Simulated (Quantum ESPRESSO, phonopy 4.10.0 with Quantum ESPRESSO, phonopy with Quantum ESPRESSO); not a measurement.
# MoS2, 1 layer: phonons by finite displacements, part 2 of 2

How does MoS2, 1 layer vibrate?

Quantum ESPRESSO 7.5; DFT PBEsol+D3(BJ), plane waves, GBRV ultrasoft pseudopotentials (first level; the others are named where they enter).

So far. Step 4 (Force constants by phonopy, Quantum ESPRESSO …): The lowest mode on the 3×3×1 mesh, acoustic ones at Γ apart, lies at 131 cm⁻¹.

## Step 7: From forces to phonons, Quantum ESPRESSO PBEsol+D2 (own cell)

Level of this step: DFT PBEsol+D2, plane waves, GBRV ultrasoft pseudopotentials (phonopy 4.10.0 with Quantum ESPRESSO).

The input, phonons.py:

```python
import numpy as np
import phonopy

ph = phonopy.load('phonopy_disp.yaml', produce_fc=False, is_nac=False)
f = np.load('forces.npy')
ph.forces = f - f.mean(axis=1, keepdims=True)
ph.produce_force_constants()
ph.symmetrize_force_constants()
ph.run_mesh([3, 3, 1], is_gamma_center=True)
for q, w, x in zip(ph.mesh.qpoints, ph.mesh.weights, ph.mesh.frequencies):
    print('q', np.round(q, 4), 'weight', w, 'THz', np.round(x, 3))
ph.run_mesh([15, 15, 1], is_gamma_center=True)
ph.run_thermal_properties(temperatures=[100, 300], cutoff_frequency=0.05)
for t, F, S, C in zip(*ph.thermal_properties.thermal_properties):
    print(f'T {t:.0f} K  F {F:.3f} kJ/mol  S {S:.3f} J/K/mol  Cv {C:.3f} J/K/mol')
```

On the command line:

```
> python phonons.py
```

Log:

```text
q [0. 0. 0.] weight 1 THz [-0.     0.     0.     8.532  8.532 11.534 11.534 12.18  14.159]
q [0.3333 0.     0.    ] weight 6 THz [ 3.747  4.01   6.382  8.995  9.967 10.534 11.157 12.127 12.325]
q [0.3333 0.3333 0.    ] weight 2 THz [ 5.236  5.521  6.985  9.647  9.99   9.992 11.244 11.441 11.856]
T 100 K  F 15.236 kJ/mol  S 13.999 J/K/mol  Cv 24.581 J/K/mol
T 300 K  F 7.265 kJ/mol  S 63.785 J/K/mol  Cv 62.632 J/K/mol
```

Worked out from the results:

* mean frequency: 292.1 cm⁻¹
* highest optical zone-centre mode (no LO-TO term): 472.3 cm⁻¹
* lowest optical zone-centre mode: 284.6 cm⁻¹
* lowest mode on the q mesh (acoustic ones at the zone centre apart): 125.0 cm⁻¹
* zero-point energy per atom: 54.31 meV
* heat capacity at 300 K: 20.91 J/(mol atoms K)
* vibrational entropy at 300 K: 21.41 J/(mol atoms K)

No LO-TO term; unit eigenvectors of the mass-weighted matrix. The modes at Γ (shares of kinetic energy by element, %):

| mode | frequency (cm⁻¹) | Mo % | S % |
| --- | --- | --- | --- |
| 1 | 0.0 | 60 | 40 |
| 2 | 0.0 | 60 | 40 |
| 3 | 0.0 | 60 | 40 |
| 4 | 284.6 | 0 | 100 |
| 5 | 284.6 | 0 | 100 |
| 6 | 384.7 | 40 | 60 |
| 7 | 384.7 | 40 | 60 |
| 8 | 406.3 | 0 | 100 |
| 9 | 472.3 | 40 | 60 |

Frequencies (cm⁻¹) at each irreducible wavevector; negative means imaginary. Frequencies by wavevector:

| q (fractions) | star | mode 1 | mode 2 | mode 3 | mode 4 | mode 5 | mode 6 | mode 7 | mode 8 | mode 9 |
| --- | --- | --- | --- | --- | --- | --- | --- | --- | --- | --- |
| 0 0 0 | 1 | 0 | 0 | 0 | 284.6 | 284.6 | 384.7 | 384.7 | 406.3 | 472.3 |
| 0.3333 0 0 | 6 | 125 | 133.8 | 212.9 | 300 | 332.5 | 351.4 | 372.1 | 404.5 | 411.1 |
| 0.3333 0.3333 0 | 2 | 174.7 | 184.2 | 233 | 321.8 | 333.2 | 333.3 | 375.1 | 381.6 | 395.5 |

Phonopy, no LO-TO term. The phonon branches at the labelled points (cm⁻¹):

| point | branch 1 | branch 2 | branch 3 | branch 4 | branch 5 | branch 6 | branch 7 | branch 8 | branch 9 |
| --- | --- | --- | --- | --- | --- | --- | --- | --- | --- |
| Γ | 0 | 0 | 0 | 285 | 285 | 385 | 385 | 406 | 472 |
| halfway | 89 | 108 | 178 | 294 | 322 | 359 | 377 | 412 | 427 |
| M | 156 | 164 | 235 | 307 | 330 | 350 | 366 | 389 | 408 |
| halfway | 168 | 175 | 229 | 319 | 327 | 342 | 375 | 382 | 402 |
| K | 175 | 184 | 233 | 322 | 333 | 333 | 375 | 382 | 396 |
| halfway | 105 | 129 | 191 | 300 | 326 | 353 | 378 | 410 | 415 |
| Γ | 0 | 0 | 0 | 285 | 285 | 385 | 385 | 406 | 472 |

The phonon branches as a text plot (rows in cm⁻¹):

```
    462 |******                                           *******
    443 |      ***                                      **
    423 |         ****                              ****
    403 |********************************************************
    384 |*************   ****************************************
    364 |      ********************                   ******
    344 |             ******************    **********
    325 |         **************************************
    305 |    *****  **************              ******  ****
    285 |***********                                  ***********
    266 |
    246 |
    226 |               ************************
    207 |           ****                        ****
    187 |         **                **********      **
    167 |                  ***********************    **
    148 |        *      *******               ******    **
    128 |      **   ****                          ****
    108 |         ****                              ****  **
     89 |    **  ***                                  ****
     69 |   *  ***                                      ******
     49 |    ****                                         ****
     30 | *****                                             ****
     10 |***                                                  ***
         Γ                   M           K                      Γ
```

The phonon density of states has structure finer than the step of the table below, so its rows give means over 10 cm⁻¹, whole bins alone (the curve runs from -10 to 496 cm⁻¹). Peaks (cm⁻¹: height): Mo 162.0: 0.0220, 228.9: 0.0206, 378.6: 0.0376, 407.3: 0.0191; S 162.0: 0.0149, 228.9: 0.0120, 305.3: 0.0383, 330.8: 0.0742, 346.7: 0.0451, 378.6: 0.0508, 410.4: 0.0594.

Phonopy on the run's constants, 21x21x1 mesh, Gaussian sigma 3.6 cm-1. Table of phonon density of states by wavenumber; means over each step; values in 1/cm⁻¹/cell:

| wavenumber (cm⁻¹) | Mo | S |
| --- | --- | --- |
| 0 | 3.4e-4 | 2.2e-4 |
| 10 | 6.4e-4 | 4.3e-4 |
| 20 | 0.00156 | 0.00107 |
| 30 | 0.00168 | 0.00118 |
| 40 | 0.00328 | 0.00231 |
| 50 | 0.00235 | 0.00173 |
| 60 | 0.00359 | 0.00261 |
| 70 | 0.00411 | 0.00304 |
| 80 | 0.00438 | 0.00323 |
| 90 | 0.00468 | 0.00357 |
| 100 | 0.00609 | 0.00447 |
| 110 | 0.00667 | 0.00503 |
| 120 | 0.00667 | 0.00503 |
| 130 | 0.00971 | 0.00710 |
| 140 | 0.0105 | 0.00776 |
| 150 | 0.0151 | 0.0108 |
| 160 | 0.0211 | 0.0144 |
| 170 | 0.0180 | 0.0111 |
| 180 | 0.0122 | 0.00562 |
| 190 | 0.00524 | 0.00239 |
| 200 | 0.00434 | 0.00219 |
| 210 | 0.00684 | 0.00349 |
| 220 | 0.0132 | 0.00739 |
| 230 | 0.0172 | 0.00984 |
| 240 | 0.00296 | 0.00149 |
| 250 | 9.0e-6 | 4.5e-6 |
| 260 | 0 | 0 |
| 270 | 0 | 3.5e-5 |
| 280 | 4.5e-6 | 0.00485 |
| 290 | 5.1e-5 | 0.0227 |
| 300 | 1.6e-4 | 0.0322 |
| 310 | 3.2e-4 | 0.0344 |
| 320 | 4.2e-4 | 0.0345 |
| 330 | 4.5e-4 | 0.0618 |
| 340 | 6.7e-4 | 0.0378 |
| 350 | 0.00180 | 0.0371 |
| 360 | 0.00359 | 0.0159 |
| 370 | 0.0200 | 0.0299 |
| 380 | 0.0322 | 0.0442 |
| 390 | 0.0144 | 0.0218 |
| 400 | 0.0130 | 0.0309 |
| 410 | 0.0162 | 0.0495 |
| 420 | 0.00456 | 0.0105 |
| 430 | 0.00247 | 0.00351 |
| 440 | 0.00222 | 0.00320 |
| 450 | 0.00200 | 0.00293 |
| 460 | 0.00183 | 0.00270 |
| 470 | 0.00117 | 0.00175 |
| 480 | 1.0e-4 | 1.6e-4 |
| 490 | 0 | 0 |

Harmonic thermodynamic functions per atom, summed by phonopy over a mesh off the zone centre; melting is ignored. Thermodynamic functions:

| T (K) | F_vib (meV/atom) | S (J/mol-atom/K) | C_V (J/mol-atom/K) |
| --- | --- | --- | --- |
| 0 | 54.31 | 0 | 0 |
| 50 | 54.08 | 1.333 | 2.584 |
| 100 | 52.56 | 4.777 | 8.231 |
| 200 | 43.04 | 13.62 | 17.2 |
| 300 | 24.74 | 21.41 | 20.91 |
| 400 | -0.81 | 27.68 | 22.54 |
| 500 | -32.24 | 32.81 | 23.36 |
| 600 | -68.53 | 37.11 | 23.82 |
| 700 | -109 | 40.81 | 24.11 |
| 800 | -153 | 44.04 | 24.3 |
| 900 | -200.1 | 46.91 | 24.44 |
| 1000 | -250.1 | 49.49 | 24.53 |

The highest optical mode at Γ goes from 478 cm⁻¹ in the first level to 472 cm⁻¹, in a cell 1.9 % larger, which alone would push it that way.

## Step 8: Side by side: Quantum ESPRESSO PBEsol+D3(BJ) GBRV ultrasoft 40 (own cell) and Quantum ESPRESSO PBEsol+D2 GBRV ultrasoft 40 (own cell)

Modes are matched by rank at each shared wavevector, so modes of unlike symmetry can be paired where their order differs.

Worked out from the results:

| Property | Result |
| --- | --- |
| root-mean-square difference | 6.9 cm⁻¹ |
| largest difference | 10.48 cm⁻¹ |
| root-mean-square difference on the path | 6.8 cm⁻¹ |
| largest difference on the path | 10.5 cm⁻¹ |

The 12 of 24 modes that differ most. Frequencies side by side:

| q (reciprocal lattice) | mode | Quantum ESPRESSO PBEsol+D3(BJ) GBRV ultrasoft 40 (own cell) (cm⁻¹) | Quantum ESPRESSO PBEsol+D2 GBRV ultrasoft 40 (own cell) (cm⁻¹) |
| --- | --- | --- | --- |
| 0.3333 0 0 | 2 | 140.6 | 133.8 |
| 0.3333 0 0 | 4 | 307 | 300 |
| 0.3333 0 0 | 5 | 340.8 | 332.5 |
| 0.3333 0 0 | 6 | 358.2 | 351.4 |
| 0.3333 0 0 | 7 | 379.6 | 372.1 |
| 0.3333 0 0 | 8 | 411.5 | 404.5 |
| 0.3333 0.3333 0 | 1 | 182.8 | 174.7 |
| 0.3333 0.3333 0 | 4 | 329.1 | 321.8 |
| 0.3333 0.3333 0 | 5 | 341.7 | 333.2 |
| 0.3333 0.3333 0 | 6 | 342.2 | 333.3 |
| 0.3333 0.3333 0 | 7 | 384.5 | 375.1 |
| 0.3333 0.3333 0 | 8 | 392.1 | 381.6 |

Lines: Quantum ESPRESSO PBEsol+D3(BJ) GBRV ultrasoft 40 (own cell). Phonon branches along the path, in cm⁻¹:

| point | branch 1 | branch 2 | branch 3 | branch 4 | branch 5 | branch 6 | branch 7 | branch 8 | branch 9 |
| --- | --- | --- | --- | --- | --- | --- | --- | --- | --- |
| Γ | 0 | 0 | 0 | 289 | 289 | 391 | 391 | 410 | 478 |
| halfway | 94 | 114 | 184 | 300 | 329 | 364 | 384 | 418 | 434 |
| M | 163 | 172 | 238 | 314 | 337 | 359 | 374 | 397 | 414 |
| halfway | 176 | 181 | 232 | 327 | 335 | 350 | 385 | 392 | 408 |
| K | 183 | 189 | 239 | 329 | 342 | 342 | 384 | 392 | 401 |
| halfway | 111 | 136 | 196 | 307 | 334 | 359 | 385 | 416 | 422 |
| Γ | 0 | 0 | 0 | 289 | 289 | 391 | 391 | 410 | 478 |

The same for Quantum ESPRESSO PBEsol+D2 GBRV ultrasoft 40 (own cell):

| point | branch 1 | branch 2 | branch 3 | branch 4 | branch 5 | branch 6 | branch 7 | branch 8 | branch 9 |
| --- | --- | --- | --- | --- | --- | --- | --- | --- | --- |
| Γ | 0 | 0 | 0 | 285 | 285 | 385 | 385 | 406 | 472 |
| M | 156 | 164 | 235 | 307 | 330 | 350 | 366 | 389 | 408 |
| K | 175 | 184 | 233 | 322 | 333 | 333 | 375 | 382 | 396 |
| Γ | 0 | 0 | 0 | 285 | 285 | 385 | 385 | 406 | 472 |

The first set of phonon branches as a text plot (rows in cm⁻¹):

```
    468 |******                                           *******
    448 |      ***                                      **
    428 |         ****                              ****
    409 |********************************************************
    389 |***************   **************************************
    369 |      *******  *********                   ********
    349 |             ******* **********************
    329 |        *****     ***********************  ****
    309 |    **** ***************                 **********
    289 |*********                                      *********
    269 |
    249 |
    229 |               ************************
    209 |           ****                        ****
    189 |         **               *************    **
    169 |        *       *************      ******    **
    149 |             *****                     ****    **
    130 |      **   ****                          ****
    110 |    **   ****                              ****  **
     90 |      *****                                  ****
     70 |   ***  *                                      ******
     50 |   *  **                                         ******
     30 | *****                                             ****
     10 |***                                                  ***
         Γ                   M           K                      Γ
```

Differences on the mesh leave out the acoustic modes at Γ and count each listed wavevector once.

The largest difference on the solved modes is 10.5 cm⁻¹, 2.2 % of the first level's highest frequency, between 392 and 382 cm⁻¹ as paired by rank.

## Step 9: All levels side by side

Results and cost are set side by side.

No LO-TO term in any row. Ladder, by row:

| level | volume (Å³/atom) | highest (cm⁻¹) | mean (cm⁻¹) | softest on the mesh (cm⁻¹) | zero-point energy (eV/cell) | CPU time (s) | supercell |
| --- | --- | --- | --- | --- | --- | --- | --- |
| Quantum ESPRESSO PBEsol+D3(BJ) GBRV ultrasoft 40 (own cell) | 50.86 | 478.3 | 298.8 | 131.3 | 0.1666 | 9801 | 3x3x1 |
| Quantum ESPRESSO PBEsol+D2 GBRV ultrasoft 40 (own cell) | 51.8 | 472.3 | 292.1 | 125 | 0.1629 | 10042 | 3x3x1 |

The highest mode spans 472.3 to 478.3 cm⁻¹ over the rows.

## Step 10: Results

| Property | Result |
| --- | --- |
| space group after relaxation | P-6m2 |
| highest optical zone-centre mode (no LO-TO term) (first level) | 478.3 cm⁻¹ |
| lowest mode on the q mesh (acoustic ones at the zone centre apart) (first level) | 131.3 cm⁻¹ |
| zero-point energy per atom (first level) | 55.5 meV |
| heat capacity at 300 K (first level) | 20.8 J/(mol atoms K) |
| highest frequency, Quantum ESPRESSO PBEsol+D3(BJ) GBRV ultrasoft 40 (own cell) | 478.3 cm⁻¹ |
| highest frequency, Quantum ESPRESSO PBEsol+D2 GBRV ultrasoft 40 (own cell) | 472.3 cm⁻¹ |

In words: Each in its own relaxed cell, Quantum ESPRESSO PBEsol+D2 GBRV ultrasoft 40 misses Quantum ESPRESSO PBEsol+D3(BJ) GBRV ultrasoft 40 by 1.4 % of its highest frequency (root mean square). With Quantum ESPRESSO PBEsol+D3(BJ), MoS2 is stable on the wavevectors solved, and its spectrum reaches 478 cm⁻¹. Where modes are paired by rank, a crossing of modes can hide larger changes than these shares show. These are harmonic frequencies at zero temperature: anharmonic shifts and linewidths and thermal expansion are left out. The sheet is repeated along c with vacuum between and no cut of the Coulomb interaction; the bending branch near Γ is rough. The cell holds a single layer. Volumes include the vacuum, so their changes are changes of area.

Wall times in the study that this comes from, which may hold more runs than are used here (Quantum ESPRESSO, MoS2), all on 4 threads of Arm Neoverse V2, shared host:

| run | level | atoms | k-mesh | supercell | wall time |
| --- | --- | --- | --- | --- | --- |
| relax cell and atoms | PBEsol+D3(BJ) | 3 | 9×9×1 | – | 82 s |
| forces on displaced supercells | PBEsol+D3(BJ) | 3 in the unit cell | 3×3×1 | 3×3×1 | 40 min |
| forces on displaced supercells | PBEsol+D2 | 3 in the unit cell | 3×3×1 | 3×3×1 | 40 min |

[Host names and launcher messages were left out of these logs when they were recorded.]

[Logs are printed without paths, hosts, clocks, repeated set-up lines and the standing remarks that a program may print on its own settings, such as how far it seeks lower states.]

[Hosts, paths, dates, database ids (printed as entryN), source tags and the programs' standing remarks are cut or masked in the printed files.]
